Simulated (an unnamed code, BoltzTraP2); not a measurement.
## Carriers in LuGaP2 (invented, CuAu-ordered zincblende type)

Aim: where do the bands of LuGaP2 (invented, CuAu-ordered zincblende type) have their extrema, how heavy are electrons and holes, and what Seebeck coefficient follows?

Program: the unnamed code. Level of theory: DFT PBEsol, scalar-relativistic, plane waves, PAW. Results are calculated unless marked as measured.

### Step 1. Set-up

The structure is tetragonal, space group P-4m2 (No. 115). The conventional cell has a = 4.319 Å, b = 4.319 Å, c = 6.108 Å, α = 90.00°, β = 90.00°, γ = 90.00°. Nearest to Ga lie 4 P at 2.65 Å. Lu has 4 P at 2.65 Å nearest. Nearest to P lie 2 Ga at 2.65 Å and 2 Lu at 2.65 Å. Farther neighbours are not listed.

### Step 2. A first look on a coarse mesh

A cheap first run: it tells metal from semiconductor and sets the mesh and the occupations of what follows.

input.yaml

```yaml
crystal:
  lattice:
    - [4.31927, 0.0, 0.0]
    - [0.0, 4.31927, 0.0]
    - [0.0, 0.0, 6.10837]
  atoms:
    - { symbol: Ga, position: [0.0, 0.0, 0.0] }
    - { symbol: Lu, position: [0.5, 0.5, 0.5] }
    - { symbol: P, position: [0.0, 0.5, 0.25] }
    - { symbol: P, position: [0.5, 0.0, 0.75] }
kpoints:
  mp_grid: { grid: [4, 4, 4] }
hamiltonian:
  xc: pbesol
scf:
  occupations: { method: gaussian, width: 0.1 }
output:
  forces: true
  stress: true
  eigenvalues: true
```

Run with:

```sh
> dft run input.yaml --threads 2 --pin off --max-ram 5120MiB --backend cpu --events-out ev --progress --plain --runs-dir out
```

Numbers of over 12 decimals in the logs are rounded to 6 here.

Output:

```text
Engine: dft, x86_64-unknown-linux-gnu
Pseudopotentials: kind: paw
Pseudopotential: Ga, paw, valence charge 13, recommended cutoff 420 eV (normal), Ga.paw
Pseudopotential: Lu, paw, valence charge 25, recommended cutoff 420 eV (normal), Lu.paw
Pseudopotential: P, paw, valence charge 5, recommended cutoff 420 eV (normal), P.paw
Functional definition: PBEsol
  exchange = pbesol_x
  correlation = pbesol_c
Crystal: 4 atoms, lattice volume = 113.958 Å³
Basis set: ecut = 420 eV, 2245 PW (Γ), exchange–correlation on 60×60×90 points (8 copies of the dense FFT grid, shifted against one another)
Bands: 29, of which v1, the nominal top of the filled ones, is band 24 counted from 1 (23 counted from 0)
Symmetry: 8 space group operations
Space group: P-4m2 (ITA 115), of the structure as read, at distance tolerance 4.8e-5 Å
k-points: 18 of 64 (time reversal used)
Non-local potential: Ga, projectors of the file, l = 0: 2, l = 1: 2, l = 2: 3, l = 3: 1
Non-local potential: Lu, projectors of the file, l = 0: 3, l = 1: 2, l = 2: 2, l = 3: 3
Non-local potential: P, projectors of the file, l = 0: 2, l = 1: 2, l = 2: 2
PAW form: soft (Blöchl's): semilocal exchange-correlation on the pseudo side does not see the compensation charge
PAW frozen core: Ga, regenerated for the run's functional, and the local potential with it (the file was generated under x = pbe(κ = 0.804, μ = 0.219515), c = pbe(β = 0.066725))
PAW frozen core: Lu, regenerated for the run's functional, and the local potential with it (the file was generated under x = pbe(κ = 0.804, μ = 0.219515), c = pbe(β = 0.066725))
PAW frozen core: P, regenerated for the run's functional, and the local potential with it (the file was generated under x = pbe(κ = 0.804, μ = 0.219515), c = pbe(β = 0.066725))
PAW one-centre angular grid: Ga, 590 points (default); XC on 64 Gauss nodes
PAW one-centre angular grid: Lu, 590 points (default); XC on 64 Gauss nodes
PAW one-centre angular grid: P, 110 points (default); XC on 64 Gauss nodes
Initial density: superposition of atomic densities (neutral atoms: chi_scale 0, normalization atom), corrected by the library's trained network
Initial wavefunctions: pseudopotential atomic-orbital guess
Functional: x = pbesol(κ = 0.804, μ = 0.123457), c = pbesol(β = 0.046)
SCF iter   1: F=—  HF=-19836.244140 eV  |F-HF|=—  |Δ(HF+E_count)|=         —  Δρ=3.60e-3  dr2=2.04e-2  ethr=1.77e-3  ⟨swp⟩=6.6  Hψ=2414  notcnv=0
preconditioner: auto → Resta (q_TF=auto, 2.362 Å⁻¹)  ε∞=6.3  [insulator: Δε(μ)=0.368 eV  Ē_g=9.548 eV  σ=0.100 eV  W_gap=0.99  n_scr=28 (ndim 8)  ℏωp=22.0 eV  f_vac=0.074  D(μ)=0.02/eV (n_scr^D=0)  ε∞_Penn≈6.3]
SCF iter   2: F=—  HF=-19836.238972 eV  |F-HF|=—  |Δ(HF+E_count)|=   5.17e-3  Δρ=1.79e-3  dr2=5.48e-3  ethr=4.25e-5  ⟨swp⟩=2.0  Hψ=1001  notcnv=0
SCF iter   3: F=—  HF=-19836.238451 eV  |F-HF|=—  |Δ(HF+E_count)|=   5.21e-4  Δρ=8.21e-4  dr2=6.18e-4  ethr=1.14e-5  ⟨swp⟩=2.1  Hψ=932  notcnv=0  defer=1
SCF iter   4: F=—  HF=-19836.237704 eV  |F-HF|=—  |Δ(HF+E_count)|=   7.47e-4  Δρ=3.02e-4  dr2=1.75e-4  ethr=1.29e-6  ⟨swp⟩=3.0  Hψ=1053  notcnv=0
SCF iter   5: F=—  HF=-19836.237727 eV  |F-HF|=—  |Δ(HF+E_count)|=   2.25e-5  Δρ=1.10e-4  dr2=2.37e-5  ethr=3.64e-7  ⟨swp⟩=2.0  Hψ=803  notcnv=0
SCF iter   6: F=—  HF=-19836.237716 eV  |F-HF|=—  |Δ(HF+E_count)|=   1.10e-5  Δρ=5.14e-5  dr2=3.72e-6  ethr=4.94e-8  ⟨swp⟩=2.0  Hψ=904  notcnv=0
SCF iter   7: F=—  HF=-19836.237719 eV  |F-HF|=—  |Δ(HF+E_count)|=   3.42e-6  Δρ=3.09e-5  dr2=7.29e-7  ethr=7.74e-9  ⟨swp⟩=2.1  Hψ=956  notcnv=0
SCF iter   8: F=—  HF=-19836.237718 eV  |F-HF|=—  |Δ(HF+E_count)|=   5.36e-7  Δρ=8.91e-6  dr2=7.96e-8  ethr=2.08e-10  ⟨swp⟩=9.8  Hψ=3443  notcnv=0
SCF iter   9: F=-19836.237718 eV  HF=-19836.237718 eV  |F-HF|=5.11e-9  |Δ(HF+E_count)|=   6.18e-8  Δρ=1.85e-6  dr2=4.69e-9  ethr=1.66e-10  ⟨swp⟩=5.6  Hψ=2275  notcnv=0
SCF 1 converged in 9 iterations: F = -19836.237718 eV  dr2 = 4.69e-9
  greatest PAW one-centre occupation: 0.998 electrons in one spin orbital (limit 2), on the Lu atom at site 1 (counted from 0), in its partial waves of l = 0
SCF converged after 9 iterations
Free energy (F): -19836.237718 eV
Harris-Foulkes:  -19836.237718 eV  (|F-HF|=5.11e-9)
Internal energy: -19836.237650 eV  (E = F + TS)
E sigma→0 (E₀):  -19836.237684 eV
Entropy (-TS):   -0.000069 eV (-0.017 meV/atom)
Fermi energy:    5.542197 eV
--- Per-component energies (eV) ---
  E_band       = -262.445684
  E_kinetic    = 667.235443
  E_local      = -10790.595575  (includes V_loc(G=0)·N_el)
  E_nonlocal   = 1077.361101
  E_hartree    = 4647.472471
  E_xc         = -402.472127
  E_vxc        = -430.990424  (∫ρ·V_xc dr)
  E_paw        = -10314.889199  (= ΣΔE_a)
  E_vpaw       = -80.400465  (= ΣTr[D̂ρ^β])
  E_aug_tail   = -0.000072  (compensation charges beyond the density's cutoff)
  E_ewald      = -4722.497028
  E_core_change = 2.147338  (= ΣΔE_core)
  E_smearing   = -0.000069  (= −TS)
  E_closure    = 0.000000  (closes the sum)
  Σ components = -19836.237718   (vs F -19836.237718, Δ=0.00e0)
--- Forces (eV/Å), atoms counted from 1 ---
  atom   1  Ga    -0.00000000     0.00000000     0.00000000
  atom   2  Lu    -0.00000000     0.00000000     0.00000000
  atom   3  P     -0.00000000     0.00000000    -1.18808892
  atom   4  P      0.00000000     0.00000000     1.18808892
  max |Σ_I F_I| component: 5.55e-17 eV/Å
--- Stress (GPa, compression-positive) ---
       -6.021284       0.000000       0.000000
        0.000000      -6.021284       0.000000
       -0.000000       0.000000      -6.602400
  P = ⅓ Tr σ = -6.2150 GPa (-62.150 kbar)
--- Band table (eV; the first three rows and the last of 18) ---
  k-point 0: bands = [... 20 lower, 4.4036, 4.5613, 4.8960, 4.8960, 5.7238, 7.6170, 8.5572, 9.3869, ... 1 higher]
  k-point 1: bands = [... 20 lower, 4.2206, 4.2206, 5.1512, 5.1512, 6.2637, 7.7459, 8.9050, 9.4006, ... 1 higher]
  k-point 2: bands = [... 20 lower, 4.1055, 4.1055, 5.3445, 5.3445, 6.9798, 8.0310, 8.5240, 9.3177, ... 1 higher]
  k-point 17: bands = [... 20 lower, 3.5625, 4.1314, 4.1314, 4.3364, 7.9593, 7.9593, 8.8643, 8.8646, ... 1 higher]
```

The job ended after 1.2 s (2 threads of AMD EPYC 9R45, shared host; peak memory 0.43 GiB).

A gap read on the k-mesh alone can miss the band edges.

Numbers from this step:

```yaml
free_energy: -19836.2377 eV
pressure: -6.215 GPa
energy_per_atom: -4959.0594 eV
volume_per_atom: 28.49 Å³
vbm_k: 0, 0, -0.5
cbm_k: 0, 0, 0
gap_on_the_ground_state_mesh: 0.3793 eV
direct_gap_on_the_ground_state_mesh: 0.7244 eV
```

Force by atom:

| atom | x (eV/Å) | y (eV/Å) | z (eV/Å) | size |
| --- | --- | --- | --- | --- |
| Ga1 | 0.00 | 0.00 | 0.00 | 0.00 |
| Lu2 | 0.00 | 0.00 | 0.00 | 0.00 |
| P3 | 0.00 | 0.00 | -1.19 | 1.19 |
| P4 | 0.00 | 0.00 | 1.19 | 1.19 |

The cell starts stretched (-6.2 GPa), and the mesh shows a gap of 0.38 eV.

### Step 3. Rough relaxation

The start is far from rest, so a rough relaxation on the coarse mesh comes first.

input.yaml, as its differences from that of step 2:

```diff
@@ -11,3 +11,3 @@
 kpoints:
-  mp_grid: { grid: [4, 4, 4] }
+  mp_grid: { grid: [6, 6, 4] }
 hamiltonian:
@@ -20 +20,6 @@
   eigenvalues: true
+relax:
+  adjacent_minimum: "off"
+  f_tol: 0.05
+  max_steps: 80
+  cell: { stress_tol: 0.5 }
```

Output:

```text
[...]
Crystal: 4 atoms, lattice volume = 113.958 Å³
Basis set: ecut = 420 eV, 2245 PW (Γ), exchange–correlation on 60×60×90 points (8 copies of the dense FFT grid, shifted against one another)
Bands: 29, of which v1, the nominal top of the filled ones, is band 24 counted from 1 (23 counted from 0)
Symmetry: 8 space group operations
[...]
k-points: 30 of 144 (time reversal used)
[...]
SCF iter   1: F=—  HF=-19836.279162 eV  |F-HF|=—  |Δ(HF+E_count)|=         —  Δρ=3.45e-3  dr2=2.06e-2  ethr=1.77e-3  ⟨swp⟩=6.7  Hψ=4017  notcnv=0
[...]
SCF iter   9: F=-19836.272951 eV  HF=-19836.272951 eV  |F-HF|=5.11e-9  |Δ(HF+E_count)|=   7.97e-8  Δρ=1.70e-6  dr2=4.48e-9  ethr=1.26e-10  ⟨swp⟩=5.2  Hψ=3679  notcnv=0
SCF 1 converged in 9 iterations: F = -19836.272951 eV  dr2 = 4.48e-9
[...]
relax step   1: F+E_penalty+E_count = -19836.27295074 eV  Δ(F+E_penalty+E_count) = +0.000e0 eV  max|allowed force component| = 1.203e0 eV/Å  Δτ_max = 0.0000 Å  P = -6.241 GPa  Ω = 113.958 Å³  (9 SCF iters, dr2 threshold 1.00e-7 eV, accepted)
Crystal: 4 atoms, lattice volume = 100.860 Å³
Basis set: ecut = 420 eV, 1939 PW (Γ), exchange–correlation on 60×60×90 points (8 copies of the dense FFT grid, shifted against one another)
[...]
iter 1 solved again at ethr=2.40e-4 eV; its pass at ethr=3.10e-3 eV (dr2=1.15e-1 eV) is discarded
[...]
SCF iter   9: F=-19836.879816 eV  HF=-19836.879816 eV  |F-HF|=2.22e-9  |Δ(HF+E_count)|=   7.05e-8  Δρ=6.06e-6  dr2=3.34e-8  ethr=8.33e-10  ⟨swp⟩=11.0  Hψ=5066  notcnv=0
SCF 2 converged in 9 iterations: F = -19836.879816 eV  dr2 = 3.34e-8
relax step   2: F+E_penalty+E_count = -19836.87981627 eV  Δ(F+E_penalty+E_count) = -6.069e-1 eV  max|allowed force component| = 2.213e-1 eV/Å  Δτ_max = 0.1950 Å  P = -2.409 GPa  Ω = 100.860 Å³  energy of the carried Pulay correction = +2.536e-3 eV  (9 SCF iters, dr2 threshold 4.00e-7 eV, accepted)
Crystal: 4 atoms, lattice volume = 94.019 Å³
Basis set: ecut = 420 eV, 1835 PW (Γ), exchange–correlation on 60×60×90 points (8 copies of the dense FFT grid, shifted against one another)
[...]
SCF iter   8: F=-19836.917848 eV  HF=-19836.917848 eV  |F-HF|=6.04e-8  |Δ(HF+E_count)|=   1.99e-6  Δρ=1.25e-5  dr2=2.03e-7  ethr=8.33e-10  ⟨swp⟩=10.5  Hψ=5258  notcnv=0
SCF 3 converged in 8 iterations: F = -19836.917848 eV  dr2 = 2.03e-7
relax step   3: F+E_penalty+E_count = -19836.91784769 eV  Δ(F+E_penalty+E_count) = -3.803e-2 eV  max|allowed force component| = 1.226e-1 eV/Å  Δτ_max = 0.0160 Å  P = +2.313 GPa  Ω = 94.019 Å³  energy of the carried Pulay correction = +3.988e-3 eV  (8 SCF iters, dr2 threshold 4.00e-7 eV, accepted)
[...]
relax step   4: F+E_penalty+E_count = -19836.94105550 eV  Δ(F+E_penalty+E_count) = -2.321e-2 eV  max|allowed force component| = 4.920e-3 eV/Å  Δτ_max = 0.0047 Å  P = +0.028 GPa  Ω = 96.811 Å³  energy of the carried Pulay correction = +3.384e-3 eV  (8 SCF iters, dr2 threshold 4.00e-7 eV, accepted)
Basis set: ecut = 420 eV, 1875 PW (Γ), exchange–correlation on 54×54×80 points (8 copies of the dense FFT grid, shifted against one another)
[...]
SCF iter   6: F=-19836.938677 eV  HF=-19836.938677 eV  |F-HF|=3.13e-10  |Δ(HF+E_count)|=   2.00e-8  Δρ=1.09e-6  dr2=7.12e-10  ethr=8.33e-12  ⟨swp⟩=7.7  Hψ=5304  notcnv=0
SCF 5 converged in 6 iterations: F = -19836.938677 eV  dr2 = 7.12e-10
relax step   5: F+E_penalty+E_count = -19836.93867698 eV  Δ(F+E_penalty+E_count) = +2.379e-3 eV  max|allowed force component| = 5.355e-3 eV/Å  Δτ_max = 0.0000 Å  P = +0.015 GPa  Ω = 96.811 Å³  stress off target by 2.59e-1 GPa  SCF on the basis re-selected at this cell (its energy is not comparable with the rows above)  (6 SCF iters)
basis re-selected at this cell: Δ(F+E_penalty+E_count) = +2.379e-3 eV, ΔP = -0.014 GPa vs the last step (what re-selecting the basis moved, of the pressure what is left beyond the Pulay correction that the steps carried, after the strain that the cell walked since its last selection, with what the two solves' SCF thresholds leave and, on support functions, any second-order correction that the steps lacked; it is no measure of the basis error at this ecutwfc). The dense FFT grid was sized anew with the basis: this SCF ran on 27×27×40 points, the steps before it on 30×30×45, so part of this shift can come from that change (see relax.cell in the input reference). [rest of the remark cut]
SCF converged after 6 iterations
Free energy (F): -19836.938677 eV
[...]
Internal energy: -19836.938520 eV  (E = F + TS)
E sigma→0 (E₀):  -19836.938598 eV
Entropy (-TS):   -0.000157 eV (-0.039 meV/atom)
Fermi energy:    7.634063 eV
[...]
--- Forces (eV/Å), atoms counted from 1 ---
  atom   1  Ga    -0.00000000     0.00000000    -0.00000000
  atom   2  Lu    -0.00000000     0.00000000     0.00000000
  atom   3  P      0.00000000     0.00000000    -0.00535480
  atom   4  P      0.00000000     0.00000000     0.00535480
  max |Σ_I F_I| component: 9.02e-17 eV/Å
--- Stress (GPa, compression-positive) ---
       -0.107628       0.000000      -0.000000
        0.000000      -0.107628       0.000000
       -0.000000       0.000000       0.259161
  P = ⅓ Tr σ = 0.0146 GPa (0.146 kbar)
--- Band table (eV; the first three rows and the last of 30) ---
  k-point 0: bands = [... 20 lower, 5.8379, 6.5111, 6.8582, 6.8582, 7.9731, 8.7842, 10.8843, 11.6934, ... 1 higher]
  k-point 1: bands = [... 20 lower, 5.6437, 5.9465, 7.1884, 7.1884, 8.5371, 9.1255, 11.0900, 11.7097, ... 1 higher]
  k-point 2: bands = [... 20 lower, 5.5057, 5.5057, 7.4826, 7.4826, 9.5869, 9.7828, 10.2978, 10.5028, ... 1 higher]
  k-point 29: bands = [... 20 lower, 5.4769, 5.5881, 5.5881, 5.7812, 9.5937, 9.5937, 10.3078, 11.8942, ... 1 higher]
--- Relaxed structure (4 steps of the walk, 4 accepted, 1 SCFs on fresh bases) ---
  F+E_penalty+E_count = -19836.93867698 eV   max|allowed force component| = 5.355e-3 eV/Å   (the final SCF, on the basis selected at the relaxed cell)
  cell:  # Å, volume = 96.8108 Å³
    - [4.026957, 0.0, 0]
    - [0.0, 4.026957, 0.0]
    - [0, 0.0, 5.969936]
  atoms:
    - { symbol: Ga, position: [0, 0.0, 0] }
    - { symbol: Lu, position: [0.500000, 0.500000, 0.500000] }
    - { symbol: P, position: [0, 0.500000, 0.219930] }
    - { symbol: P, position: [0.500000, 0.0, 0.780070] }
```

The job ended after 8.7 s (2 threads; peak memory 0.49 GiB).

Step by step:

| step | energy less that of the first step (eV) | largest force component (eV/Å) | pressure (GPa) | volume (Å³) |
| --- | --- | --- | --- | --- |
| 1 | 0.0000 | 1.2030 | -6.24 | 113.96 |
| 2 | -0.6069 | 0.2213 | -2.41 | 100.86 |
| 3 | -0.6449 | 0.1226 | 2.31 | 94.02 |
| 4 | -0.6681 | 0.0049 | 0.03 | 96.81 |
| 5* | -0.6657 | 0.0054 | 0.01 | 96.81 |

Relaxation steps marked * repeat the geometry before them on a plane-wave basis chosen anew for their cell, so energy and pressure can jump there.

The run keeps the 8 symmetry operations that it works with, so distortions that break them were not tested.

| conventional cell, symmetrised | before | after | change |
| --- | --- | --- | --- |
| a (Å) | 4.319 | 4.027 | -6.8 % |
| b (Å) | 4.319 | 4.027 | -6.8 % |
| c (Å) | 6.108 | 5.970 | -2.3 % |
| volume (Å³/atom) | 28.49 | 24.20 | -15.0 % |

The atoms that moved most (Å, as changes of fractional coordinates times the final cell):

```csv
atom,dx,dy,dz,length
P3,0.000,0.000,-0.180,0.180
P4,0.000,0.000,0.180,0.180
```

Final coordinates:

```cif
data_structure
_symmetry_space_group_name_H-M 'P 1'
_symmetry_Int_Tables_number 1
_cell_length_a 4.0270
_cell_length_b 4.0270
_cell_length_c 5.9699
_cell_angle_alpha 90.000
_cell_angle_beta 90.000
_cell_angle_gamma 90.000
_cell_volume 96.81
loop_
_atom_site_label
_atom_site_type_symbol
_atom_site_fract_x
_atom_site_fract_y
_atom_site_fract_z
_atom_site_occupancy
Ga1 Ga 0.00000 0.00000 0.00000 1
Lu2 Lu 0.50000 0.50000 0.50000 1
P3 P 0.00000 0.50000 0.21993 1
P4 P 0.50000 0.00000 0.78007 1
```

This step gave:

- free energy: -19836.9387 eV
- energy at zero smearing: -19836.9386 eV
- pressure: 0.01463 GPa
- energy per atom: -4959.2346 eV
- volume per atom: 24.20 Å³
- CBM k: -0.5, -0.5, 0
- gap on the ground-state mesh: 0.2809 eV
- direct gap on the ground-state mesh: 0.6422 eV

The relaxation ends with a largest force component of 0.0054 eV/Å and a pressure of 0.01 GPa.

### Step 4. Relaxing the structure

Gaps and masses hang on the geometry, which is therefore relaxed at this level first.

input.yaml

```yaml
crystal:
  lattice:
    - [4.0269571867, 0.0, 0.0]
    - [0.0, 4.0269571867, 0.0]
    - [0.0, 0.0, 5.9699363967]
  atoms:
    - { symbol: Ga, position: [0.0, 0.0, 0.0] }
    - { symbol: Lu, position: [0.5, 0.5, 0.5] }
    - { symbol: P, position: [0.0, 0.5, 0.219929592] }
    - { symbol: P, position: [0.5, 0.0, 0.780070408] }
kpoints:
  mp_grid: { grid: [10, 10, 6] }
hamiltonian:
  xc: pbesol
scf:
  occupations: { method: gaussian, width: 0.01 }
output:
  forces: true
  stress: true
  eigenvalues: true
relax:
  adjacent_minimum: "off"
  f_tol: 0.005
  max_steps: 80
  cell: { stress_tol: 0.05 }
```

Output:

```text
[...]
Crystal: 4 atoms, lattice volume = 96.811 Å³
Basis set: ecut = 420 eV, 1875 PW (Γ), exchange–correlation on 54×54×80 points (8 copies of the dense FFT grid, shifted against one another)
Bands: 29, of which v1, the nominal top of the filled ones, is band 24 counted from 1 (23 counted from 0)
Symmetry: 8 space group operations
[...]
k-points: 84 of 600 (time reversal used)
[...]
--- Relaxed structure (3 steps of the walk, 3 accepted, 1 SCFs on fresh bases) ---
[...]
cell:  # Å, volume = 96.7206 Å³
    - [4.013574, 0, 0]
    - [0, 4.013574, 0.0]
    - [0, 0.0, 6.004215]
  atoms:
    - { symbol: Ga, position: [0, 0, 0.0] }
    - { symbol: Lu, position: [0.5, 0.5, 0.5] }
    - { symbol: P, position: [0, 0.5, 0.219817] }
    - { symbol: P, position: [0.5, 0, 0.780183] }
[key lines of the parts left out:]
SCF converged after 6 iterations
Free energy (F): -19836.947204 eV
Fermi energy:    7.628802 eV
P = ⅓ Tr σ = 0.0013 GPa (0.013 kbar)
```

Elapsed: 15 s, on 2 threads; peak memory 0.58 GiB; 29 s of CPU time.

The steps of the relaxation:

```csv
step,energy less that of the first step (eV),largest force component (eV/Å),pressure (GPa),volume (Å³)
1,0.0000,0.0066,0.01,96.81
2,-0.0008,0.0070,-0.06,96.82
3,-0.0008,0.0018,0.00,96.72
4*,-0.0008,0.0018,0.00,96.72
```

Relaxation steps marked * repeat the geometry before them on a plane-wave basis chosen anew for their cell, so energy and pressure can jump there.

The run keeps the 8 symmetry operations that it works with, so distortions that break them were not tested.

| conventional cell, symmetrised | before | after | change |
| --- | --- | --- | --- |
| a (Å) | 4.027 | 4.014 | -0.3 % |
| b (Å) | 4.027 | 4.014 | -0.3 % |
| c (Å) | 5.970 | 6.004 | +0.6 % |
| volume (Å³/atom) | 24.20 | 24.18 | -0.1 % |

This step gave:

```
free energy                         : -19836.9472 eV
pressure                            : 0.001304 GPa
energy per atom                     : -4959.2368 eV
volume per atom                     : 24.18 Å³
gap on the ground-state mesh        : 0.2274 eV
direct gap on the ground-state mesh : 0.6209 eV
```

The cell shrank by 0.1 % in volume.

[end of part 1 of 4]

[Launcher and loader lines and one remark on files are left out of these logs.]

[Logs are printed without paths, hosts, clocks, repeated set-up lines and the standing remarks that a program may print on its own settings, such as how far it seeks lower states.]

[Hosts, paths, dates, database ids (printed as entryN), source tags and the programs' standing remarks are cut or masked in the printed files.]
